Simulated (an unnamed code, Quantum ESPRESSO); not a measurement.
## RbCaH3 (Pm-3m): Raman and infrared activity

Wanted: vibrational spectra of RbCaH3 (Pm-3m) from linear and non-linear response.

Calculated with Quantum ESPRESSO 8.0 development, patched; DFT LDA, scalar-relativistic, plane waves, PseudoDojo norm-conserving pseudopotentials.

### 1. The structure

Symmetry: Pm-3m, No. 221, cubic system. The conventional cell has a = 4.547 Å, b = 4.547 Å, c = 4.547 Å, α = 90.00°, β = 90.00°, γ = 90.00°. Nearest to Rb lie 12 H at 3.22 Å. Nearest to Ca lie 6 H at 2.27 Å. Nearest to H lie 2 Ca at 2.27 Å and 8 H at 3.22 Å and 4 Rb at 3.22 Å. Farther neighbours are not listed.

### 2. A first look

Before anything dear is run, a loose run with smearing shows whether this is a metal and how far the cell is from rest.

Contents of probe.in:

```
&control
   calculation = 'scf'
   prefix = 'x'
   outdir = './tmp'
   pseudo_dir = './pseudo'
   tprnfor = .true.
   tstress = .true.
   verbosity = 'high'
/
&system
   ibrav = 0
   nat = 5
   ntyp = 3
   ecutwfc = 74.0
   occupations = 'smearing'
   smearing = 'gaussian'
   degauss = 0.01
/
&electrons
   conv_thr = 1.0d-07
   mixing_beta = 0.7
   electron_maxstep = 100
/
ATOMIC_SPECIES
 Rb     85.4678  Rb.upf
 Ca     40.0780  Ca.upf
 H       1.0080  H.upf
CELL_PARAMETERS angstrom
     4.547000000    0.000000000    0.000000000
     0.000000000    4.547000000    0.000000000
     0.000000000    0.000000000    4.547000000
ATOMIC_POSITIONS crystal
 Rb     0.000000000   0.000000000   0.000000000
 Ca     0.500000000   0.500000000   0.500000000
 H      0.000000000   0.500000000   0.500000000
 H      0.500000000   0.000000000   0.500000000
 H      0.500000000   0.500000000   0.000000000
K_POINTS automatic
 4 4 4 0 0 0
```

The run is started by

```
> OMP_NUM_THREADS=1 mpirun -n 2 pw.x -nk 2 -in probe.in > probe.out
```

The program printed:

```text
[banners, grids, parts of the stress and lines that vanish by symmetry left out]
Program PWSCF v.8.0dev
     Message from routine setup:
     using ibrav=0 with symmetry is DISCOURAGED, use correct ibrav instead
[...]
kinetic-energy cutoff     =      74.0000  Ry
     charge density cutoff     =     296.0000  Ry
     scf convergence threshold =      1.0E-07
[...]
Exchange-correlation= SLA-PW-NOGX-NOGC
                           (   1   4   0   0   0   0   0)
[...]
48 Sym. Ops., with inversion, found
[...]
(     0          1          0      )
                  (     0          0          1      )
[...]
(  0.0000000  1.0000000  0.0000000 )
                  (  0.0000000  0.0000000  1.0000000 )
[...]
(     0         -1          0      )
                  (     0          0          1      )
[...]
c_bands:  1 eigenvalues not converged
     c_bands:  1 eigenvalues not converged
[...]
c_bands:  1 eigenvalues not converged
[...]
End of self-consistent calculation
[...]
the Fermi energy is     2.9338 ev
!    total energy              =    -135.16001965 Ry
[...]
convergence has been achieved in   6 iterations
[...]
atom    1 type  1   force =     0.00000000    0.00000000    0.00000000
     atom    2 type  2   force =     0.00000000    0.00000000    0.00000000
     atom    3 type  3   force =     0.00000000    0.00000000    0.00000000
     atom    4 type  3   force =     0.00000000    0.00000000    0.00000000
     atom    5 type  3   force =     0.00000000    0.00000000    0.00000000
[...]
Total force =     0.000000     Total SCF correction =     0.000000
[...]
total   stress  (Ry/bohr**3)                   (kbar)     P=      -24.41
[...]
XML data file, charge density, pseudopotentials, collected wavefunctions

   JOB DONE.
```

Elapsed: 6 s, on 2 MPI ranks of Intel Xeon Platinum 8488C (Sapphire Rapids), shared host; 12 s of CPU time.

This step gave:

| Item | Value |
| --- | --- |
| volume per atom | 18.80 Å³ |
| pressure | -2.441 GPa |
| gap on the k-mesh | 2.932 eV |

A gap of 2.9 eV opens on this mesh, so the crystal is taken as an insulator; the start stands at -2.4 GPa.

### 3. Relaxing the cell and atoms

The relaxation runs at a cutoff a fifth above that of the response, since stress converges more slowly with the basis than frequencies do. Forces and stress are brought to rest with tight thresholds.

relax.in, as its differences from probe.in of step 2:

```diff
@@ -1,3 +1,3 @@
 &control
-   calculation = 'scf'
+   calculation = 'vc-relax'
    prefix = 'x'
@@ -7,3 +7,5 @@
    tstress = .true.
-   verbosity = 'high'
+   forc_conv_thr = 2.0d-05
+   etot_conv_thr = 1.0d-07
+   nstep = 40
 /
@@ -13,11 +15,15 @@
    ntyp = 3
-   ecutwfc = 74.0
-   occupations = 'smearing'
-   smearing = 'gaussian'
-   degauss = 0.01
+   ecutwfc = 89
+   occupations = 'fixed'
+   nbnd = 13
 /
 &electrons
-   conv_thr = 1.0d-07
+   conv_thr = 1.0d-11
    mixing_beta = 0.7
    electron_maxstep = 100
+/
+&ions
+/
+&cell
+   press_conv_thr = 0.2
 /
```

The run is started by

```
> OMP_NUM_THREADS=1 mpirun -n 2 pw.x -nk 2 -in relax.in > relax.out
```

The program printed:

```text
[banners, grids, parts of the stress and lines that vanish by symmetry left out]
[banner, memory and clock lines left out]
Program PWSCF v.8.0dev

[...]
kinetic-energy cutoff     =      89.0000  Ry
     charge density cutoff     =     356.0000  Ry
     scf convergence threshold =      1.0E-11
[...]
energy convergence thresh.=      1.0E-07
     force convergence thresh. =      2.0E-05
     press convergence thresh. =      2.0E-01
     Exchange-correlation= SLA-PW-NOGX-NOGC
                           (   1   4   0   0   0   0   0)
[...]
48 Sym. Ops., with inversion, found
[...]
number of k points=    10
[...]
c_bands:  1 eigenvalues not converged
[...]
c_bands:  1 eigenvalues not converged
     c_bands: 1 eigenvalues not converged on the other pools
[...]
c_bands:  1 eigenvalues not converged
[...]
End of self-consistent calculation
[...]
highest occupied, lowest unoccupied level (ev):     1.8814    4.8137
!    total energy              =    -135.16007194 Ry
[...]
convergence has been achieved in   9 iterations
[...]
atom    1 type  1   force =     0.00000000    0.00000000    0.00000000
     atom    2 type  2   force =     0.00000000    0.00000000    0.00000000
     atom    3 type  3   force =     0.00000000    0.00000000    0.00000000
     atom    4 type  3   force =     0.00000000    0.00000000    0.00000000
     atom    5 type  3   force =     0.00000000    0.00000000    0.00000000
     Total force =     0.000000     Total SCF correction =     0.000000
[...]
total   stress  (Ry/bohr**3)                   (kbar)     P=      -24.19
[...]
number of bfgs steps    =   0
[...]
CELL_PARAMETERS (angstrom)
[...]
ATOMIC_POSITIONS (crystal)
Rb               0.0000000000        0.0000000000        0.0000000000
Ca               0.5000000000        0.5000000000        0.5000000000
H                0.0000000000        0.5000000000        0.5000000000
H                0.5000000000        0.0000000000        0.5000000000
[...]
New effective cutoffs (rho, wfc):  358.52   89.70
[...]
c_bands:  1 eigenvalues not converged
[...]
End of self-consistent calculation
[...]
highest occupied, lowest unoccupied level (ev):     1.9713    4.8935
!    total energy              =    -135.16128808 Ry
[...]
convergence has been achieved in   6 iterations
[...]
atom    1 type  1   force =     0.00000000    0.00000000    0.00000000
     atom    2 type  2   force =     0.00000000    0.00000000    0.00000000
     atom    3 type  3   force =     0.00000000    0.00000000    0.00000000
     atom    4 type  3   force =     0.00000000    0.00000000    0.00000000
     atom    5 type  3   force =     0.00000000    0.00000000    0.00000000
     Total force =     0.000000     Total SCF correction =     0.000000
[...]
total   stress  (Ry/bohr**3)                   (kbar)     P=      -21.71
[...]
number of bfgs steps    =   1
[...]
WARNING: bfgs curvature condition failed, Theta= 0.898
[...]
CELL_PARAMETERS (angstrom)
[...]
ATOMIC_POSITIONS (crystal)
[...]
New effective cutoffs (rho, wfc):  363.00   90.82
[...]
End of self-consistent calculation
[...]
highest occupied, lowest unoccupied level (ev):     2.1099    5.0155
!    total energy              =    -135.16284157 Ry
[...]
number of bfgs steps    =   3
[...]
CELL_PARAMETERS (angstrom)
[...]
ATOMIC_POSITIONS (crystal)
[...]
New effective cutoffs (rho, wfc):  380.57   95.21
[...]
End of self-consistent calculation
[...]
highest occupied, lowest unoccupied level (ev):     2.6722    5.4995
!    total energy              =    -135.16547710 Ry
[...]
convergence has been achieved in   9 iterations
[...]
Total force =     0.000000     Total SCF correction =     0.000000
[...]
total   stress  (Ry/bohr**3)                   (kbar)     P=        0.37
[...]
number of bfgs steps    =   4
[...]
CELL_PARAMETERS (angstrom)
[...]
ATOMIC_POSITIONS (crystal)
[...]
New effective cutoffs (rho, wfc):  380.23   95.13
[...]
End of self-consistent calculation
[...]
highest occupied, lowest unoccupied level (ev):     2.6611    5.4901
!    total energy              =    -135.16547799 Ry
[...]
convergence has been achieved in   6 iterations
[...]
Total force =     0.000000     Total SCF correction =     0.000000
[...]
total   stress  (Ry/bohr**3)                   (kbar)     P=       -0.02
[...]
number of bfgs steps    =   5
[...]
CELL_PARAMETERS (angstrom)
[...]
ATOMIC_POSITIONS (crystal)
[...]
New effective cutoffs (rho, wfc):  380.25   95.13
[...]
End of self-consistent calculation
[...]
highest occupied, lowest unoccupied level (ev):     2.6617    5.4906
!    total energy              =    -135.16547799 Ry
[...]
convergence has been achieved in   4 iterations
[...]
atom    3 type  3   force =     0.00000000    0.00000000    0.00000000
     atom    4 type  3   force =     0.00000000    0.00000000    0.00000000
     atom    5 type  3   force =     0.00000000    0.00000000    0.00000000
     Total force =     0.000000     Total SCF correction =     0.000000
[...]
total   stress  (Ry/bohr**3)                   (kbar)     P=        0.00
[...]
bfgs converged in   7 scf cycles and   6 bfgs steps
[...]
End of BFGS Geometry Optimization
     Final enthalpy           =    -135.1654779942 Ry
     File ./tmp/x.bfgs deleted, as requested
[...]
CELL_PARAMETERS (angstrom)
[...]
ATOMIC_POSITIONS (crystal)
[...]
H                0.5000000000        0.0000000000        0.5000000000
H                0.5000000000        0.5000000000        0.0000000000
[...]
Final scf calculation at the relaxed structure.
[...]
kinetic-energy cutoff     =      89.0000  Ry
     charge density cutoff     =     356.0000  Ry
     scf convergence threshold =      1.0E-13
[...]
press convergence thresh. =      2.0E-01
     Exchange-correlation= SLA-PW-NOGX-NOGC
                           (   1   4   0   0   0   0   0)
[...]
48 Sym. Ops., with inversion, found
[...]
number of k points=    10
[...]
c_bands:  1 eigenvalues not converged
[...]
c_bands:  1 eigenvalues not converged
[...]
End of self-consistent calculation
[...]
highest occupied, lowest unoccupied level (ev):     2.6617    5.4906
!    total energy              =    -135.16547253 Ry
[...]
convergence has been achieved in  10 iterations
[...]
atom    1 type  1   force =     0.00000000    0.00000000    0.00000000
     atom    2 type  2   force =     0.00000000    0.00000000    0.00000000
     atom    3 type  3   force =     0.00000000    0.00000000    0.00000000
     atom    4 type  3   force =     0.00000000    0.00000000    0.00000000
     atom    5 type  3   force =     0.00000000    0.00000000    0.00000000
     Total force =     0.000000     Total SCF correction =     0.000000
[...]
total   stress  (Ry/bohr**3)                   (kbar)     P=       -0.00
[...]
XML data file, charge density, pseudopotentials, collected wavefunctions
```

It took 47 s on 2 MPI ranks; 93 s of CPU time.

Relaxation path:

| step | energy less that of the first step (eV) | largest force (eV/Å) | pressure (GPa) | volume (Å³) |
| --- | --- | --- | --- | --- |
| 1 | 0.0000 | 0.0000 | -2.42 | 94.01 |
| 2 | -0.0165 | 0.0000 | -2.17 | 92.86 |
| 3 | -0.0377 | 0.0000 | -1.77 | 91.14 |
| 4 | -0.0606 | 0.0000 | -1.11 | 88.61 |
| 5 | -0.0735 | 0.0000 | 0.04 | 84.90 |
| 6 | -0.0736 | 0.0000 | 0.00 | 85.02 |
| 7 | -0.0736 | 0.0000 | 0.00 | 85.01 |
| 8 | -0.0735 | 0.0000 | 0.00 | 85.01 |

| conventional cell, symmetrised | before | after | change |
| --- | --- | --- | --- |
| a (Å) | 4.547 | 4.397 | -3.3 % |
| b (Å) | 4.547 | 4.397 | -3.3 % |
| c (Å) | 4.547 | 4.397 | -3.3 % |
| volume (Å³/atom) | 18.80 | 17.00 | -9.6 % |

The last row of the table of steps is pw.x's closing run on a basis chosen anew for the final cell, so its energy can jump.

Read from the output:

```yaml
volume_per_atom: 17.00 Å³
pressure: 0 GPa
gap_on_the_k_mesh: 2.829 eV
```

The volume changes by -9.6 % from the cell with which this run began.

### 4. Self-consistent run for the response

The response is built on this ground state, so it is converged far tighter than an energy would need. With a gap, occupations are fixed, which also allows the response to an electric field.

Contents of scf.in:

```
&control
   calculation = 'scf'
   prefix = 'x'
   outdir = './tmp'
   pseudo_dir = './pseudo'
   tprnfor = .true.
   tstress = .true.
/
&system
   ibrav = 0
   nat = 5
   ntyp = 3
   ecutwfc = 74.0
   occupations = 'fixed'
   nbnd = 13
/
&electrons
   conv_thr = 1.0d-12
   mixing_beta = 0.7
   electron_maxstep = 100
/
ATOMIC_SPECIES
 Rb     85.4678  Rb.upf
 Ca     40.0780  Ca.upf
 H       1.0080  H.upf
CELL_PARAMETERS angstrom
     4.396990175    0.000000000    0.000000000
     0.000000000    4.396990175    0.000000000
     0.000000000    0.000000000    4.396990175
ATOMIC_POSITIONS crystal
 Rb     0.000000000   0.000000000   0.000000000
 Ca     0.500000000   0.500000000   0.500000000
 H      0.000000000   0.500000000   0.500000000
 H      0.500000000   0.000000000   0.500000000
 H      0.500000000   0.500000000   0.000000000
K_POINTS automatic
 4 4 4 0 0 0
```

The run is started by

```
> OMP_NUM_THREADS=1 mpirun -n 2 pw.x -nk 2 -in scf.in > scf.out
```

The program printed:

```text
[banners, grids, parts of the stress and lines that vanish by symmetry left out]
[banner, memory and clock lines left out]
Program PWSCF v.8.0dev

[...]
kinetic-energy cutoff     =      74.0000  Ry
     charge density cutoff     =     296.0000  Ry
     scf convergence threshold =      1.0E-12
[...]
Exchange-correlation= SLA-PW-NOGX-NOGC
                           (   1   4   0   0   0   0   0)
[...]
48 Sym. Ops., with inversion, found
[...]
number of k points=    10
[...]
c_bands:  1 eigenvalues not converged
[...]
c_bands:  1 eigenvalues not converged
     c_bands: 1 eigenvalues not converged on the other pools
[...]
c_bands:  1 eigenvalues not converged
[...]
c_bands: 1 eigenvalues not converged on the other pools
[...]
End of self-consistent calculation
[...]
highest occupied, lowest unoccupied level (ev):     2.6618    5.4906
!    total energy              =    -135.16541974 Ry
[...]
convergence has been achieved in  10 iterations
[...]
atom    1 type  1   force =     0.00000000    0.00000000    0.00000000
     atom    2 type  2   force =     0.00000000    0.00000000    0.00000000
     atom    3 type  3   force =     0.00000000    0.00000000    0.00000000
     atom    4 type  3   force =     0.00000000    0.00000000    0.00000000
     atom    5 type  3   force =     0.00000000    0.00000000    0.00000000
     Total force =     0.000000     Total SCF correction =     0.000000
[...]
total   stress  (Ry/bohr**3)                   (kbar)     P=       -0.09
[...]
XML data file, charge density, pseudopotentials, collected wavefunctions
```

Elapsed: 6.6 s, on 2 MPI ranks; 13 s of CPU time.

Read from the output:

* pressure: -0.009 GPa

The cell stands at -0.009 GPa, close enough for phonons.

(Part 1 of 3 ends here.)

[Host names and launcher messages were left out of these logs when they were recorded.]

[Logs are printed without paths, hosts, clocks, repeated set-up lines and the standing remarks that a program may print on its own settings, such as how far it seeks lower states.]

[Hosts, paths, dates, database ids (printed as entryN), source tags and the programs' standing remarks are cut or masked in the printed files.]
